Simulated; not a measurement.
# Simulated STM of Ag(110)-(1x2)-C, longbridge site, part 2 of 4

Aim: Tersoff-Hamann images and vacuum spectra of Ag(110)-(1x2)-C, longbridge site.

Plane-wave DFT, PBE, built-in PAW (the session's first sound run).

So far, work function, upper face (eV): step 2 (relaxing the slab) 4.87.

## 3. Band densities for the images

This step: plane-wave DFT, PBE, built-in PAW; Tersoff-Hamann images.

In the Tersoff-Hamann model the current follows the density of the states between the Fermi level and the bias, at the tip's place. That density is a faint tail, so the mesh is dense, empty bands are added and converged tightly, and narrow windows give the spectrum.

Input file input.yaml:

```yaml
crystal:
  lattice:
    - [8.18, 0.0, 0.0]
    - [0.0, 2.8920667351, 0.0]
    - [0.0, 0.0, 23.7314660411]
  atoms:
    - { symbol: Ag, position: [0.0, 0.0, 0.3581742479] }
    - { symbol: Ag, position: [0.5, 0.0, 0.3581742479] }
    - { symbol: Ag, position: [0.25, 0.5, 0.4191074142] }
    - { symbol: Ag, position: [0.75, 0.5, 0.4191074142] }
    - { symbol: Ag, position: [-0.00484064, 0.0, 0.4828186577] }
    - { symbol: Ag, position: [0.50484064, 0.0, 0.4828186577] }
    - { symbol: Ag, position: [0.25, 0.5, 0.5436584037] }
    - { symbol: Ag, position: [0.75, 0.5, 0.5505360707] }
    - { symbol: Ag, position: [-0.0090830129, 0.0, 0.6147833125] }
    - { symbol: Ag, position: [0.5090830129, 0.0, 0.6147833125] }
    - { symbol: C, position: [0.25, 0.0, 0.6144085014] }
kpoints:
  mp_grid: { grid: [8, 20, 1] }
hamiltonian:
  xc: pbe
scf:
  occupations: { method: fermi_dirac, width: 0.05 }
  convergence: { dr2_threshold: 1.0e-09 }
  n_extra_bands: 23
efield:
  axis: 3
  dipole_correction: true
  ramp_position: 0.97
  ramp_width: 0.06
output:
  band_densities:
    - { e_range: [-0.1, 0] }
    - { e_range: [-0.5, 0] }
    - { e_range: [-1.0, 0] }
    - { e_range: [0, 0.1] }
    - { e_range: [0, 0.5] }
    - { e_range: [0, 1.0] }
    - { e_range: [-2.0, -1.8] }
    - { e_range: [-1.8, -1.6] }
    - { e_range: [-1.6, -1.4] }
    - { e_range: [-1.4, -1.2] }
    - { e_range: [-1.2, -1.0] }
    - { e_range: [-1.0, -0.8] }
    - { e_range: [-0.8, -0.6] }
    - { e_range: [-0.6, -0.4] }
    - { e_range: [-0.4, -0.2] }
    - { e_range: [-0.2, 0.0] }
    - { e_range: [0.0, 0.2] }
    - { e_range: [0.2, 0.4] }
    - { e_range: [0.4, 0.6] }
    - { e_range: [0.6, 0.8] }
    - { e_range: [0.8, 1.0] }
    - { e_range: [1.0, 1.2] }
    - { e_range: [1.2, 1.4] }
    - { e_range: [1.4, 1.6] }
    - { e_range: [1.6, 1.8] }
    - { e_range: [1.8, 2.0] }
  band_residual_tolerance: 0.0001
  dos: { projected: true, e_range: [-5, 4] }
  write_potential: true
  write_density: true
  volumetric_format: npy
```

Started as:

```
> dft run input.yaml --threads 4 --pin off --max-ram 6144MiB --backend cpu --events-out ev --progress --plain --runs-dir out
```

Numbers of over 12 decimals in the logs are rounded to 6 here.

The log of the run:

```text
[...]
Crystal: 11 atoms, lattice volume = 561.418 Å³
Basis set: ecut = 420 eV, 10953 PW (Γ)
Bands: 120, of which v1, the nominal top of the filled ones, is band 97 counted from 1 (96 counted from 0)
Symmetry: 4 space group operations
[...]
k-points: 55 of 160
[...]
SCF iter   1: F=—  HF=-76149.559829 eV  |F-HF|=—  |Δ(HF+E_count)|=         —  Δρ=2.62e-3  dr2=1.35e-1  ethr=1.77e-3  p=-0.095 e·Å  D=-3.05e-2 V/Å  ΔV_dip=0.72 eV  dr2_dipole=3.83e-2  V_vac-E_F(+/−)=4.82/4.09 eV  ⟨swp⟩=7.2  Hψ=26921  notcnv=0  defer=445
[...]
SCF iter  11: F=-76149.561065 eV  HF=-76149.561065 eV  |F-HF|=1.31e-10  |Δ(HF+E_count)|=   1.02e-9  Δρ=1.58e-7  dr2=1.52e-10  ethr=1.00e-12  p=-0.075 e·Å  D=-2.40e-2 V/Å  ΔV_dip=0.57 eV  dr2_dipole=1.16e-11  V_vac-E_F(+/−)=4.88/4.31 eV  ⟨swp⟩=22.0  Hψ=31257  notcnv=0
SCF 1 converged in 11 iterations: F = -76149.561065 eV  dr2 = 1.52e-10
[...]
SCF converged after 11 iterations
Free energy (F): -76149.561065 eV
[...]
Internal energy: -76149.524499 eV  (E = F + TS)
E sigma→0 (E₀):  -76149.542782 eV
Entropy (-TS):   -0.036565 eV (-3.324 meV/atom)
Fermi energy:    2.256929 eV
Dipole field:    D = -0.024039 V/Å  (p = -0.074584 e·Å, saw-weighted, corrected)
Work function:   Φ+ = 4.8802 eV   Φ− = 4.3097 eV
[...]
--- Band table (eV; the first three rows and the last of 55) ---
  k-point 0: bands = [... 93 lower, -0.5356, -0.2703, -0.1903, 0.5988, 1.4573, 1.9536, 2.3060, 3.5936, ... 19 higher]
  k-point 1: bands = [... 93 lower, -0.5657, -0.1691, -0.0242, 0.6590, 1.5005, 2.0681, 2.3586, 3.6458, ... 19 higher]
  k-point 2: bands = [... 93 lower, -0.5680, 0.0327, 0.2717, 0.8322, 1.6199, 2.3785, 2.5059, 3.7901, ... 19 higher]
  k-point 54: bands = [... 93 lower, 2.4502, 2.4903, 2.7134, 2.7243, 3.4246, 3.8246, 3.8866, 4.6482, ... 19 higher]
--- Band densities, each state counted as filled ---
  window                                       electrons  max residual (eV)  cut levels
  e_range: [-0.1, 0]                            0.475000             2.6e-6           0
  e_range: [-0.5, 0]                            2.425000             2.8e-6           0
  e_range: [-1, 0]                              4.175000             2.8e-6           0
  e_range: [0, 0.1]                             0.425000             1.2e-5           0
  e_range: [0, 0.5]                             1.925000             2.0e-5           0
  e_range: [0, 1]                               3.500000             4.9e-5           0
  e_range: [-2, -1.8]                           0.550000             8.6e-7           0
  e_range: [-1.8, -1.6]                         0.725000             8.7e-7           0
  e_range: [-1.6, -1.4]                         0.750000             8.8e-7           0
  e_range: [-1.4, -1.2]                         0.600000             8.4e-7           0
  e_range: [-1.2, -1]                           0.612500             2.6e-6           0
  e_range: [-1, -0.8]                           0.587500             2.6e-6           0
  e_range: [-0.8, -0.6]                         0.700000             2.6e-6           0
  e_range: [-0.6, -0.4]                         1.012500             2.6e-6           0
  e_range: [-0.4, -0.2]                         1.050000             2.6e-6           0
  e_range: [-0.2, 0]                            0.825000             2.8e-6           0
  e_range: [0, 0.2]                             0.737500             1.9e-5           0
  e_range: [0.2, 0.4]                           0.650000             1.9e-5           0
  e_range: [0.4, 0.6]                           0.775000             4.9e-5           0
  e_range: [0.6, 0.8]                           0.500000             4.1e-5           0
  e_range: [0.8, 1]                             0.837500             4.2e-5           0
  e_range: [1, 1.2]                             0.775000             4.8e-5           0
  e_range: [1.2, 1.4]                           0.837500             5.0e-5           0
  e_range: [1.4, 1.6]                           0.937500             4.8e-5           0
  e_range: [1.6, 1.8]                           0.887500             4.6e-5           0
  e_range: [1.8, 2]                             0.687500             3.4e-5           0
```

Wall time 98 s (4 threads of Intel Xeon Platinum 8375C at 2.90GHz (Ice Lake), shared host); peak memory 4.1 GiB; 6.4 min of CPU time.

Numbers from this step:

* energy at zero smearing: -76149.5428 eV
* work function, upper face: 4.880 eV
* work function, lower face: 4.310 eV
* dipole along the normal: -0.07458 e·Å
* decay constant at -0.1 V: 1.286 Å⁻¹
* decay constant at -0.5 V: 1.215 Å⁻¹
* decay constant at -1 V: 1.217 Å⁻¹
* decay constant at +0.1 V: 1.200 Å⁻¹
* decay constant at +0.5 V: 1.216 Å⁻¹
* decay constant at +1 V: 1.173 Å⁻¹
* step between the vacuum levels: 0.5705 eV

Tip height over the top atom over a1 and a2. Constant current at the density 2.648e-05 e/Å^3, sample bias +0.5 V.

Ten even steps from '_' (3.21 Å) to '@' (3.66 Å):
```
@@@@@@%%%%##**++++**##%%%%@@@@@@@@%%##**==::....::==**##%%@@
@@@@@@%%##****++++****##%%@@@@@@@@%%##++==::....::==++##%%@@
@@@@@@%%##**++++++++**##%%@@@@@@@@%%##++==::....::==++##%%@@
@@@@%%%%##**++====++**##%%%%@@@@@@%%##++--::....::--++##%%@@
@@@@%%##**++========++**##%%@@@@%%##**++--..____..--++**##%%
%%%%%%##**++==----==++**##%%%%%%%%##**++--..____..--++**##%%
%%%%####++==--::::--==++####%%%%%%##**==--..____..--==**##%%
%%%%##**++==::::::::==++**##%%%%####**==::..____..::==**####
%%####**++--::....::--++**####%%####++==::..____..::==++####
%%####**++--::....::--++**####%%####++==::..____..::==++####
%%####**++--::....::--++**####%%####++==::..____..::==++####
%%%%##**++==::::::::==++**##%%%%####**==::..____..::==**####
%%%%####++==--::::--==++####%%%%%%##**==--..____..--==**##%%
%%%%%%##**++==----==++**##%%%%%%%%##**++--..____..--++**##%%
@@@@%%##**++========++**##%%@@@@%%##**++--..____..--++**##%%
@@@@%%%%##**++====++**##%%%%@@@@@@%%##++--::....::--++##%%@@
@@@@@@%%##**++++++++**##%%@@@@@@@@%%##++==::....::==++##%%@@
@@@@@@%%##****++++****##%%@@@@@@@@%%##++==::....::==++##%%@@
@@@@@@%%%%##**++++**##%%%%@@@@@@@@%%##**==::....::==**##%%@@
@@@@@@%%%%##**++++**##%%%%@@@@@@@@%%##**==::....::==**##%%@@
```
Columns: a1 from 0 to 0.967; rows upwards: a2 from 0 to 0.95.

Tip height over the top atom over a1 and a2. Constant current at the density 5.150e-05 e/Å^3, sample bias +1 V.

Ten even steps from '0' (3.29 Å) to '9' (3.64 Å):
```
999865433456899998764211246789
998765433456789998764211246789
998765333356789998754211245789
998764322346789998753211235789
988754322345788988653211235688
887653211235678887653100135678
887643111134678887643100134678
877542100124577887642100124678
876542100124567877642100124677
876542100124567877642100124677
876542100124567877642100124677
877542100124577887642100124678
887643111134678887643100134678
887653211235678887653100135678
988754322345788988653211235688
998764322346789998753211235789
998765333356789998754211245789
998765433456789998764211246789
999865433456899998764211246789
999865433456899998764211246789
```
Columns: a1 from 0 to 0.967; rows upwards: a2 from 0 to 0.95.

Tip height over the top atom over a1 and a2. Constant current at the density 4.211e-06 e/Å^3, sample bias -0.1 V.

Ten even steps from '0' (3.23 Å) to '9' (3.61 Å):
```
999876655667899999998888889999
998876555567889999998888889999
998766555566789999988877888999
888765444456788899888777788899
887654433445678888887777778888
876654322345667888877777777888
776543211234567777777666677777
765432100123456777776666667777
665431000013456677776666667777
665431000013456677766666666777
665431000013456677776666667777
765432100123456777776666667777
776543211234567777777666677777
876654322345667888877777777888
887654433445678888887777778888
888765444456788899888777788899
998766555566789999988877888999
998876555567889999998888889999
999876655667899999998888889999
999876655667899999998888889999
```
Columns: a1 from 0 to 0.967; rows upwards: a2 from 0 to 0.95.

Tip height over the top atom over a1 and a2. Constant current at the density 6.965e-05 e/Å^3, sample bias -1 V.

Ten even steps from '_' (3.31 Å) to '@' (3.58 Å):
```
@@@@@@@@@@@@@@@@@@@@@@@@@@@@@@@@%%##**++--::....::--++**##%%
@@@@@@@@@@@@@@@@@@@@@@@@@@@@@@@@%%##**++--::....::--++**##%%
@@@@@@@@@@@@@@@@@@@@@@@@@@@@@@@@%%##**==--::....::--==**##%%
%%@@@@@@@@@@@@@@@@@@@@@@@@@@@@%%%%##**==--........--==**##%%
%%%%@@%%%%%%%%%%%%%%%%%%%%@@%%%%####++==::..____..::==++####
%%%%%%%%%%%%%%%%%%%%%%%%%%%%%%%%##**++==::..____..::==++**##
%%%%%%%%%%%%########%%%%%%%%%%%%##**++--::..____..::--++**##
##%%%%%%################%%%%%%####**++--::________::--++**##
##################################**==--::________::--==**##
##################################**==--::________::--==**##
##################################**==--::________::--==**##
##%%%%%%################%%%%%%####**++--::________::--++**##
%%%%%%%%%%%%########%%%%%%%%%%%%##**++--::..____..::--++**##
%%%%%%%%%%%%%%%%%%%%%%%%%%%%%%%%##**++==::..____..::==++**##
%%%%@@%%%%%%%%%%%%%%%%%%%%@@%%%%####++==::..____..::==++####
%%@@@@@@@@@@@@@@@@@@@@@@@@@@@@%%%%##**==--........--==**##%%
@@@@@@@@@@@@@@@@@@@@@@@@@@@@@@@@%%##**==--::....::--==**##%%
@@@@@@@@@@@@@@@@@@@@@@@@@@@@@@@@%%##**++--::....::--++**##%%
@@@@@@@@@@@@@@@@@@@@@@@@@@@@@@@@%%##**++--::....::--++**##%%
@@@@@@@@@@@@@@@@@@@@@@@@@@@@@@@@%%##**++--::....::--++**##%%
```
Columns: a1 from 0 to 0.967; rows upwards: a2 from 0 to 0.95.

Density over a1 and a2. Constant height 3.5 Å over the top atom, sample bias -0.1 V.

Ten even steps from '_' (2.26 × 1e-6 e/Å³) to '@' (5.59 × 1e-6 e/Å³):
```
@@@@%%##**++========++**##%%@@@@@@@@@@%%############%%@@@@@@
@@@@%%##**++==----==++**##%%@@@@@@@@%%%%############%%%%@@@@
%%%%##**++==--------==++**##%%%%@@%%%%######****######%%%%@@
%%####++==----::::----==++####%%%%%%%%####********####%%%%%%
####**++==--::::::::--==++**############************########
****++==--::........::--==++****####******++++++++******####
**++==--::....____....::--==++**********++++++++++++********
++++==--::..________..::--==++++******++++++++++++++++******
++==--::::..________..::::--==++++++++++++++++++++++++++++++
++==--::....________....::--==++++++++++++++====++++++++++++
++==--::::..________..::::--==++++++++++++++++++++++++++++++
++++==--::..________..::--==++++******++++++++++++++++******
**++==--::....____....::--==++**********++++++++++++********
****++==--::........::--==++****####******++++++++******####
####**++==--::::::::--==++**############************########
%%####++==----::::----==++####%%%%%%%%####********####%%%%%%
%%%%##**++==--------==++**##%%%%@@%%%%######****######%%%%@@
@@@@%%##**++==----==++**##%%@@@@@@@@%%%%############%%%%@@@@
@@@@%%##**++========++**##%%@@@@@@@@@@%%############%%@@@@@@
@@@@%%##**++========++**##%%@@@@@@@@@@%%%%########%%%%@@@@@@
```
Columns: a1 from 0 to 0.967; rows upwards: a2 from 0 to 0.95.

Table of local density of states 4 A over the top atom by energy, zero at the Fermi level; values in e/(Å³ eV):

```
energy (eV)  mean over the cell  over C (atom 11)  over Ag (atom 9)
      -1.90              3.5e-6            3.2e-6            4.2e-6
      -1.70              6.9e-6            4.0e-6            9.5e-6
      -1.50              1.0e-5            5.5e-6            1.2e-5
      -1.30              7.6e-6            3.9e-6            9.3e-6
      -1.10              8.7e-6            3.5e-6            1.0e-5
      -0.90              1.1e-5            6.2e-6            1.3e-5
      -0.70              1.8e-5            2.1e-5            2.0e-5
      -0.50              3.9e-5            5.4e-5            4.3e-5
      -0.30              2.4e-5            2.9e-5            2.7e-5
      -0.10              1.2e-5            1.2e-5            1.4e-5
      -0.05              1.2e-5            9.8e-6            1.4e-5
       0.05              2.4e-5            3.0e-5            3.1e-5
       0.10              1.8e-5            1.9e-5            2.3e-5
       0.30              1.0e-5            7.3e-6            1.5e-5
       0.50              1.7e-5            1.2e-5            2.4e-5
       0.70              1.2e-5            9.6e-6            1.7e-5
       0.90              2.3e-5            1.7e-5            2.6e-5
       1.10              6.0e-5            2.5e-5            7.1e-5
       1.30              5.3e-5            9.3e-6            5.7e-5
       1.50              5.2e-5            2.4e-5            5.8e-5
       1.70              4.4e-5            2.2e-5            5.1e-5
       1.90              3.5e-5            1.6e-5            4.3e-5
```

States from -0.1 to 0 eV. Planar mean of the window's density against height over the top atom:

```
height over the top atom (Å)  planar mean of the window's density (e/Å³)
                        1.50                                      5.7e-4
                        1.75                                      3.2e-4
                        2.00                                      1.8e-4
                        2.25                                      9.6e-5
                        2.50                                      5.2e-5
                        2.75                                      2.8e-5
                        3.00                                      1.5e-5
                        3.25                                      8.0e-6
                        3.50                                      4.2e-6
                        3.75                                      2.2e-6
                        4.00                                      1.2e-6
                        4.25                                      6.1e-7
                        4.50                                      3.2e-7
                        4.75                                      1.7e-7
                        5.00                                      8.7e-8
                        5.25                                      4.6e-8
                        5.50                                      2.4e-8
                        5.75                                      1.2e-8
                        6.00                                      6.5e-9
                        6.25                                      3.4e-9
                        6.50                                      1.8e-9
                        6.75                                     9.3e-10
                        7.00                                     4.9e-10
                        7.25                                     2.6e-10
```

Projected DOS per atom over height of the atomic layer and energy from the Fermi level. Layers: Ag2 Ag2 Ag2 Ag2 Ag2C from below.

Ten even steps from '_' (0.05 states/eV) to '@' (5.20 states/eV), each cell a mean:
```
__________
__________
__________
__________
__________
__________
__________
__________
__________
__________
________..
__________
__________
__________
__________
__________
==--::..__
@@##**++::
%%++**++**
%%++**==++
**++**++==
++%%==**==
```
Columns: height of the atomic layer (Å) from 8.5 to 14.6 (not evenly spaced); rows upwards: energy from the Fermi level (eV) from -4.97 to 3.92.

Band density in the ca plane at fractional y = 0.000, with atoms of Ag and C within 0.2 Å of it.

Values in units of 1e-2 Å⁻³, 12 rows by 16 columns, each cell a mean:
```
0.0 0.1 0.3 0.2 0.1 0.5 0.3 0.1 1.0 0.6 0.1 0.0 0.0 0.0 0.0 0.0
0.0 0.1 0.2 0.1 0.1 0.2 0.2 0.2 0.3 0.3 0.1 0.0 0.0 0.0 0.0 0.0
0.0 0.0 0.1 0.1 0.1 0.1 0.2 0.3 0.3 0.2 0.0 0.0 0.0 0.0 0.0 0.0
0.0 0.0 0.1 0.1 0.1 0.1 0.2 0.3 0.3 0.2 0.0 0.0 0.0 0.0 0.0 0.0
0.0 0.1 0.2 0.1 0.1 0.2 0.2 0.2 0.5 0.4 0.1 0.0 0.0 0.0 0.0 0.0
0.0 0.1 0.5 0.2 0.1 0.7 0.3 0.1 1.2 0.7 0.1 0.0 0.0 0.0 0.0 0.0
0.0 0.1 0.3 0.2 0.1 0.5 0.2 0.1 0.9 0.7 0.1 0.0 0.0 0.0 0.0 0.0
0.0 0.1 0.1 0.1 0.1 0.1 0.1 0.1 0.8 0.7 0.1 0.0 0.0 0.0 0.0 0.0
0.0 0.0 0.1 0.1 0.2 0.1 0.1 0.3 2.7 2.5 0.1 0.0 0.0 0.0 0.0 0.0
0.0 0.0 0.1 0.1 0.2 0.1 0.1 0.2 2.3 2.1 0.1 0.0 0.0 0.0 0.0 0.0
0.0 0.1 0.2 0.1 0.1 0.2 0.1 0.1 0.4 0.4 0.1 0.0 0.0 0.0 0.0 0.0
0.0 0.1 0.4 0.3 0.1 0.7 0.2 0.1 1.2 0.9 0.1 0.0 0.0 0.0 0.0 0.0
```
Columns run along c (16.0 Å, from fractional 0.25 to 0.92 of the cell), rows up along a (8.2 Å). Atoms in or near the plane, at fractional coordinates: Ag at (0.36, 0.00), Ag at (0.36, 0.50), Ag at (0.48, 0.00), Ag at (0.48, 0.50), Ag at (0.61, 0.99), Ag at (0.61, 0.51), C at (0.61, 0.25).

(Part 2 of 4 ends here.)

[Logs are printed without paths, hosts, clocks, repeated set-up lines and the standing remarks that a program may print on its own settings, such as how far it seeks lower states.]

[Hosts, paths, dates, database ids (printed as entryN), source tags and the programs' standing remarks are cut or masked in the printed files.]
